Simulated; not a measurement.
Planning a run of the program on AlGaN2 (heterobilayer). The input:

```yaml
crystal:
  lattice:
    - [3.1433178892, 0.0, 0.0]
    - [-1.5716589446, 2.7221931442, 0.0]
    - [0.0, 0.0, 30.9]
  atoms:
    - { symbol: Ga, position: [0.3333333333, 0.6666666667, 0.4384455053] }
    - { symbol: "N", position: [0.6666666667, 0.3333333333, 0.4377998544] }
    - { symbol: Al, position: [0.3333333333, 0.6666666667, 0.5618777573] }
    - { symbol: "N", position: [0.6666666667, 0.3333333333, 0.5622001456] }
  periodic: [true, true, false]
kpoints:
  mp_grid: { grid: [6, 6, 1] }
  band_path:
    path: [[0.0, 0.0, 0.0], [0.5, 0.0, 0.0], [0.3333333333, 0.3333333333, 0.0]]
    npoints: 1
hamiltonian:
  xc: hse06
  pseudopotentials: { kind: paw, paw: { folder: soft_1 } }
scf:
  occupations: { method: fixed }
  n_extra_bands: 5
output:
  eigenvalues: true
```

```sh
dft run input.yaml --threads 8 --pin off --max-ram 17510MiB --backend cpu --events-out ev --progress --plain --runs-dir out
```

Question: How long will it take on 8 threads of Arm Neoverse V1, shared host, and how much memory?

It took 31 s; on shared hardware allow 15 s to 62 s. Peak host memory was 3.2 GiB. The sizes that set the cost: 5119 plane waves a state, 7 irreducible k points and 19 SCF cycles.

Exact exchange couples every pair of k points and filled bands, so it costs far more than a semilocal run.

[Paths, hosts, dates, memory and timing lines, banners, echoed tables and standing remarks are left out of the program output.]

[Logs are printed without paths, hosts, clocks, repeated set-up lines and the standing remarks that a program may print on its own settings, such as how far it seeks lower states.]

[Runs of the session that timed out or met a known fault of the program may be left out.]

[Cells called generated may have been cut or substituted from an entry of the Crystallography Open Database or the Materials Project.]

[Hosts, paths, dates, database ids (printed as entryN), source tags and the programs' standing remarks are cut or masked in the printed files.]
